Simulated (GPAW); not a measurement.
## Cl-GaAs-Cl chair monolayer in an electric field

Aim: the dipole that a field along the normal induces in Cl-GaAs-Cl chair monolayer.

Calculated with GPAW 26.7.0; GPAW, PAW setups; layer in a repeated cell with vacuum, relaxation of atoms and in-plane cell, in the first sound run; inputs show where later runs differ.

## (1) Set-up

The cell holds 4 atoms: 2 Cl, 1 As and 1 Ga. Its edges and angles: a = 3.977 Å, b = 3.977 Å, c = 19.253 Å, α = 90.0°, β = 90.0°, γ = 120.0°. Vacuum lies along c.

Structure file:

```cif
data_structure
_symmetry_space_group_name_H-M 'P 1'
_symmetry_Int_Tables_number 1
_cell_length_a 3.9765
_cell_length_b 3.9765
_cell_length_c 19.2533
_cell_angle_alpha 90.000
_cell_angle_beta 90.000
_cell_angle_gamma 120.000
_cell_volume 263.66
loop_
_atom_site_label
_atom_site_type_symbol
_atom_site_fract_x
_atom_site_fract_y
_atom_site_fract_z
_atom_site_occupancy
Cl1 Cl 0.66667 0.33333 0.36357 1
As2 As 0.66667 0.33333 0.47836 1
Ga3 Ga 0.33333 0.66667 0.52008 1
Cl4 Cl 0.33333 0.66667 0.63643 1
```

## (2) Relaxing the atoms

The atoms are relaxed first, since the surface dipole, and with it the work function, follows the positions of the outer layers.

Input file run.py:

```python
import json
import numpy as np
from ase import Atoms
from ase.filters import FrechetCellFilter
from ase.optimize import BFGS
from gpaw import GPAW, PW

slab = Atoms(
    ['Cl', 'As', 'Ga', 'Cl'],
    positions=[
        [1.98825, 1.14792, 7.00000],
        [1.98825, 1.14792, 9.21000],
        [-0.00000, 2.29583, 10.01333],
        [-0.00000, 2.29583, 12.25333]],
    cell=[[3.9765, 0.0, 0.0], [-1.98825, 3.44375, 0.0], [0.0, 0.0, 19.2533]],
    pbc=[True, True, True])

slab.calc = GPAW(mode=PW(600), xc='PBE', kpts={'size': (9, 9, 1), 'gamma': True},
                 occupations={'name': 'fermi-dirac', 'width': 0.05}, nbands='200%',
                 convergence={'density': 1e-05}, maxiter=200,
                 symmetry={'tolerance': 1e-3}, txt='slab.txt')
result = {}
# The in-plane cell is free; stress needs a cell that repeats along all three vectors
path = []
opt = BFGS(FrechetCellFilter(slab, mask=[1, 1, 0, 0, 0, 1]), maxstep=0.2)
opt.attach(lambda: path.append((slab.get_potential_energy(), slab.positions.tolist(), slab.get_forces().tolist())))
result['relaxed'] = bool(opt.run(fmax=0.02, steps=45))
result['path'] = path
result['cell'] = slab.cell.tolist()
print('in-plane lattice', slab.cell.cellpar().round(4)[[0, 1, 5]])
energy = slab.get_potential_energy()
fermi = slab.calc.get_fermi_level()
v = slab.calc.get_electrostatic_potential().mean((0, 1)) - fermi
n = slab.calc.get_pseudo_density().mean((0, 1))
L = slab.cell[2, 2]
z = np.arange(len(v)) * L / len(v)
low, high = slab.positions[:, 2].min(), slab.positions[:, 2].max()
below, above = np.interp([low - 4.8, high + 4.8], z, v)
slopes = [np.interp(x, z, np.gradient(v, z)) for x in (low - 4.8, high + 4.8)]
eps = np.array([[slab.calc.get_eigenvalues(k, s) for k in range(len(slab.calc.get_ibz_k_points()))]
                for s in range(slab.calc.get_number_of_spins())]) - fermi
top, bottom = eps[eps < 0].max(), eps[eps > 0].min()
dipole = slab.get_dipole_moment()[2]
print(f'energy {energy:.4f} eV, Fermi level {fermi:.4f} eV, dipole {dipole:.5f} e A')
print(f'potential 4.8 A off the faces, from the Fermi level: lower {below:.4f} eV, upper {above:.4f} eV')
print(f'slope of the potential there: lower {slopes[0]:.5f}, upper {slopes[1]:.5f} eV/A')
print(f'nearest levels on the mesh: {top:.4f} and {bottom:.4f} eV')
print('magnetic moment', round(slab.get_magnetic_moment(), 3))
result.update(energy=energy, fermi=fermi, dipole=dipole, below=below, above=above, slopes=slopes, edges=[top, bottom],
              z=z.tolist(), v=v.tolist(), n=n.tolist(), positions=slab.positions.tolist(),
              forces=slab.get_forces(apply_constraint=False).tolist(), moments=slab.get_magnetic_moments().tolist())
json.dump(result, open('result.json', 'w'))
```

Launch:

```sh
$ OMP_NUM_THREADS=1 OPENBLAS_NUM_THREADS=1 python run.py
```

Output:

```text
Step          Energy          fmax
BFGS:    0      -13.457370        0.880865
BFGS:    1      -13.491478        0.655926
BFGS:    2      -13.535115        0.620158
BFGS:    3      -13.548717        0.604110
BFGS:    4      -13.634823        0.117228
BFGS:    5      -13.636340        0.116760
BFGS:    6      -13.637538        0.100182
BFGS:    7      -13.639219        0.058910
BFGS:    8      -13.640208        0.031126
BFGS:    9      -13.640346        0.007535
in-plane lattice [  4.203   4.203 120.   ]
energy -13.6403 eV, Fermi level -3.1831 eV, dipole -0.12194 e A
potential 4.8 A off the faces, from the Fermi level: lower 6.0984 eV, upper 6.4388 eV
slope of the potential there: lower -0.07482, upper -0.07484 eV/A
nearest levels on the mesh: -0.3759 and 0.3262 eV
magnetic moment 0.0
```

Run time: 7.8 min. Hardware: 1 thread of Arm Neoverse V1, shared host; peak memory 0.41 GiB.

This step gave:

- dipole along the normal: -0.1219 e·Å
- levels nearest the Fermi level on the mesh: -0.3759, 0.3262 eV from the Fermi level

Table of electrostatic potential energy of an electron (without an applied field's), less the Fermi level, planar mean by z:

z (Å), electrostatic potential energy of an electron (without an applied field's), less the Fermi level, planar mean (eV) and a bar from the least value:
```
      0.0        6.3 #############################
      0.5        6.2 #############################
      1.0        6.2 #############################
      1.5        6.2 #############################
      2.0        6.1 #############################
      2.5        6.1 #############################
      3.0        6.0 #############################
      3.5        6.0 #############################
      4.0        6.0 #############################
      4.5        5.9 #############################
      5.0        5.9 #############################
      5.5        5.8 #############################
      6.0        5.2 ############################
      6.5        2.0 #######################
      7.0       -6.9 ########
      7.5       -0.7 ##################
      8.0        2.9 ########################
      8.5        0.2 ####################
      9.0       -8.1 ######
      9.5      -12.1 
     10.0       -9.3 ####
     10.5       -2.1 ################
     11.0        2.8 ########################
     11.5        2.8 ########################
     12.0       -5.0 ###########
     12.5       -1.3 #################
     13.0        5.1 ############################
     13.5        6.4 ##############################
     14.0        6.6 ##############################
     14.5        6.6 ##############################
     15.0        6.6 ##############################
     15.5        6.5 ##############################
     16.0        6.5 ##############################
     16.5        6.5 ##############################
     17.0        6.4 ##############################
     17.5        6.4 ##############################
     18.0        6.4 ##############################
     18.5        6.3 ##############################
     19.0        6.3 #############################
```

The pseudo valence density, planar mean oscillates, so the rows of the table below give means over windows of 1 Å about each position, cut where the curve ends. Its maxima inside the range that stand out by 2 % of the span (Å: e/Å³): 6.9: 0.311, 7.2: 0.306, 8.9: 0.211, 9.6: 0.286, 10.5: 0.137, 11.9: 0.308, 12.4: 0.308. Its minima: 7.0: 0.295, 8.3: 0.110, 9.1: 0.197, 10.1: 0.110, 11.0: 0.0983, 12.2: 0.291.

The pseudo valence density, planar mean by z; means over each step:

```
z (Å)  pseudo valence density, planar mean (e/Å³)
    3                                      1.8e-6
    4                                      6.1e-5
    5                                     0.00212
    6                                      0.0706
    7                                       0.289
    8                                       0.156
    9                                       0.203
   10                                       0.175
   11                                       0.124
   12                                       0.284
   13                                       0.129
   14                                     0.00557
   15                                      1.6e-4
   16                                      5.2e-6
```

The relaxation lowered the energy of the cell by 0.183 eV (energies extrapolated to zero smearing; the optimiser's log prints free energies). The largest force left on a free atom is 0.0037 eV/Å.

## (3) The slab's potential

With the geometry fixed, the planar mean of the potential gives the vacuum level on each side.

This step: GPAW, PAW setups; slab in vacuum (GPAW 26.7.0).

The cell differs from the one that the last finished run ended in (c 19.253 → 19.104 Å).

Changes to run.py since step 2:

```diff
@@ -3,4 +3,2 @@
 from ase import Atoms
-from ase.filters import FrechetCellFilter
-from ase.optimize import BFGS
 from gpaw import GPAW, PW
@@ -10,22 +8,15 @@
     positions=[
-        [1.98825, 1.14792, 7.00000],
-        [1.98825, 1.14792, 9.21000],
-        [-0.00000, 2.29583, 10.01333],
-        [-0.00000, 2.29583, 12.25333]],
-    cell=[[3.9765, 0.0, 0.0], [-1.98825, 3.44375, 0.0], [0.0, 0.0, 19.2533]],
-    pbc=[True, True, True])
+        [2.10148, 1.21330, 7.00000],
+        [2.10148, 1.21330, 9.19691],
+        [0.00000, 2.42658, 9.91847],
+        [0.00000, 2.42658, 12.10444]],
+    cell=[[4.20297, 0.0, 0.0], [-2.10148, 3.63988, 0.0], [0.0, 0.0, 19.1044]],
+    pbc=[True, True, False])
 
-slab.calc = GPAW(mode=PW(600), xc='PBE', kpts={'size': (9, 9, 1), 'gamma': True},
+slab.calc = GPAW(mode=PW(400), xc='PBE', kpts={'size': (9, 9, 1), 'gamma': True},
                  occupations={'name': 'fermi-dirac', 'width': 0.05}, nbands='200%',
                  convergence={'density': 1e-05}, maxiter=200,
+                 poissonsolver={'dipolelayer': 'xy'},
                  symmetry={'tolerance': 1e-3}, txt='slab.txt')
 result = {}
-# The in-plane cell is free; stress needs a cell that repeats along all three vectors
-path = []
-opt = BFGS(FrechetCellFilter(slab, mask=[1, 1, 0, 0, 0, 1]), maxstep=0.2)
-opt.attach(lambda: path.append((slab.get_potential_energy(), slab.positions.tolist(), slab.get_forces().tolist())))
-result['relaxed'] = bool(opt.run(fmax=0.02, steps=45))
-result['path'] = path
-result['cell'] = slab.cell.tolist()
-print('in-plane lattice', slab.cell.cellpar().round(4)[[0, 1, 5]])
 energy = slab.get_potential_energy()
```

Output:

```text
energy -13.5773 eV, Fermi level -3.1618 eV, dipole -0.08568 e A
potential 4.8 A off the faces, from the Fermi level: lower 5.7658 eV, upper 6.7778 eV
slope of the potential there: lower 0.00001, upper 0.00002 eV/A
nearest levels on the mesh: -0.3777 and 0.3277 eV
magnetic moment 0.0
```

It took 26 s on 1 thread; peak memory 0.22 GiB.

Numbers from this step:

- dipole along the normal: -0.08568 e·Å
- levels nearest the Fermi level on the mesh: -0.3777, 0.3277 eV from the Fermi level
- upper work function: 6.778 eV
- lower work function: 5.766 eV
- upper ionisation energy: 7.155 eV

Electrostatic potential energy of an electron (without an applied field's), less the Fermi level, planar mean against z:

z (Å), electrostatic potential energy of an electron (without an applied field's), less the Fermi level, planar mean (eV) and a bar from the least value:
```
      0.0        6.3 #############################
      0.5        5.8 ############################
      1.0        5.8 ############################
      1.5        5.8 ############################
      2.0        5.8 ############################
      2.5        5.8 ############################
      3.0        5.8 ############################
      3.5        5.8 ############################
      4.0        5.8 ############################
      4.5        5.8 ############################
      5.0        5.7 ############################
      5.5        5.6 ############################
      6.0        4.9 ###########################
      6.5        1.0 #####################
      7.0       -7.3 #######
      7.5        0.2 ###################
      8.0        2.8 ########################
      8.5       -0.5 ##################
      9.0       -9.3 ####
      9.5      -11.8 
     10.0       -8.7 #####
     10.5       -1.2 #################
     11.0        3.1 ########################
     11.5        2.2 #######################
     12.0       -5.9 ##########
     12.5        0.0 ###################
     13.0        5.5 ############################
     13.5        6.6 ##############################
     14.0        6.7 ##############################
     14.5        6.8 ##############################
     15.0        6.8 ##############################
     15.5        6.8 ##############################
     16.0        6.8 ##############################
     16.5        6.8 ##############################
     17.0        6.8 ##############################
     17.5        6.8 ##############################
     18.0        6.8 ##############################
     18.5        6.8 ##############################
```

Pseudo valence density, planar mean against z:

```csv
z (Å),"pseudo valence density, planar mean (e/Å³)"
0.00,1.0e-6
0.64,-1.1e-6
1.27,1.2e-6
1.91,-1.3e-6
2.55,1.8e-6
3.18,1.3e-6
3.82,2.7e-5
4.46,2.3e-4
5.31,0.00483
5.94,0.0480
6.58,0.276
7.22,0.309
7.85,0.139
8.49,0.149
9.13,0.196
9.76,0.200
10.40,0.138
11.04,0.105
11.67,0.282
12.31,0.307
12.95,0.100
13.59,0.0110
14.43,5.3e-4
15.07,5.7e-5
15.71,6.7e-6
16.34,0
16.98,7.4e-7
17.62,-7.4e-7
18.26,9.0e-7
18.89,-9.8e-7
```

The layer is gapped, so the Fermi level lies somewhere inside the gap, set by smearing and numerics, and these work functions are no property of the material; the band edges below the vacuum level are. The potential is flat to 2.0e-5 eV/Å where it is read, so the vacuum is wide enough.

## (4) In a field

A uniform field along the normal polarises the slab; the atoms stay fixed, so this is the electronic response alone.

Changes to run.py since step 3:

```diff
@@ -4,2 +4,3 @@
 from gpaw import GPAW, PW
+from gpaw.external import ConstantElectricField
 
@@ -19,2 +20,3 @@
                  poissonsolver={'dipolelayer': 'xy'},
+                 external=ConstantElectricField(-0.2, [0, 0, 1]),
                  symmetry={'tolerance': 1e-3}, txt='slab.txt')
```

Output:

```text
energy -13.6041 eV, Fermi level -3.1555 eV, dipole -0.18244 e A
potential 4.8 A off the faces, from the Fermi level: lower 5.1867 eV, upper 7.3447 eV
slope of the potential there: lower 0.00002, upper 0.00003 eV/A
nearest levels on the mesh: -0.3730 and 0.3237 eV
magnetic moment 0.0
```

The job ended after 66 s (1 thread; peak memory 0.32 GiB).

Numbers from this step:

```yaml
dipole_along_the_normal: -0.1824 e·Å
levels_nearest_the_fermi_level_on_the_mesh: -0.3730, 0.3237 eV from the Fermi level
potential_below_the_slab_the_applied_field_s_own_ramp_left_out: 5.187 eV from the Fermi level
potential_above_the_slab_the_applied_field_s_own_ramp_left_out: 7.345 eV from the Fermi level
```

The electrostatic potential energy of an electron (without an applied field's), less the Fermi level, planar mean by z:

| z (Å) | electrostatic potential energy of an electron (without an applied field's), less the Fermi level, planar mean (eV) |
| --- | --- |
| 0.0 | 6.27 |
| 0.5 | 5.19 |
| 1.0 | 5.19 |
| 1.5 | 5.19 |
| 2.0 | 5.19 |
| 2.5 | 5.19 |
| 3.0 | 5.19 |
| 3.5 | 5.19 |
| 4.0 | 5.19 |
| 4.5 | 5.18 |
| 5.0 | 5.17 |
| 5.5 | 5.06 |
| 6.0 | 4.37 |
| 6.5 | 0.507 |
| 7.0 | -7.76 |
| 7.5 | -0.103 |
| 8.0 | 2.56 |
| 8.5 | -0.702 |
| 9.0 | -9.37 |
| 9.5 | -11.8 |
| 10.0 | -8.57 |
| 10.5 | -1.02 |
| 11.0 | 3.34 |
| 11.5 | 2.55 |
| 12.0 | -5.53 |
| 12.5 | 0.518 |
| 13.0 | 6.03 |
| 13.5 | 7.12 |
| 14.0 | 7.30 |
| 14.5 | 7.34 |
| 15.0 | 7.34 |
| 15.5 | 7.34 |
| 16.0 | 7.34 |
| 16.5 | 7.34 |
| 17.0 | 7.34 |
| 17.5 | 7.34 |
| 18.0 | 7.34 |
| 18.5 | 7.34 |

Force by atom:

```csv
atom,x (eV/Å),y (eV/Å),z (eV/Å),size
Cl1,0.0000,0.0000,0.0399,0.0399
As2,0.0000,-0.0001,-0.0401,0.0401
Ga3,0.0000,0.0001,-0.0526,0.0526
Cl4,0.0000,0.0000,0.0525,0.0525
```

The dipole is now -0.182 e Å, against -0.086 in the run without a field.

[end of part 1 of 2]

[Logs are printed without paths, hosts, clocks, repeated set-up lines and the standing remarks that a program may print on its own settings, such as how far it seeks lower states.]

[Hosts, paths, dates, database ids (printed as entryN), source tags and the programs' standing remarks are cut or masked in the printed files.]
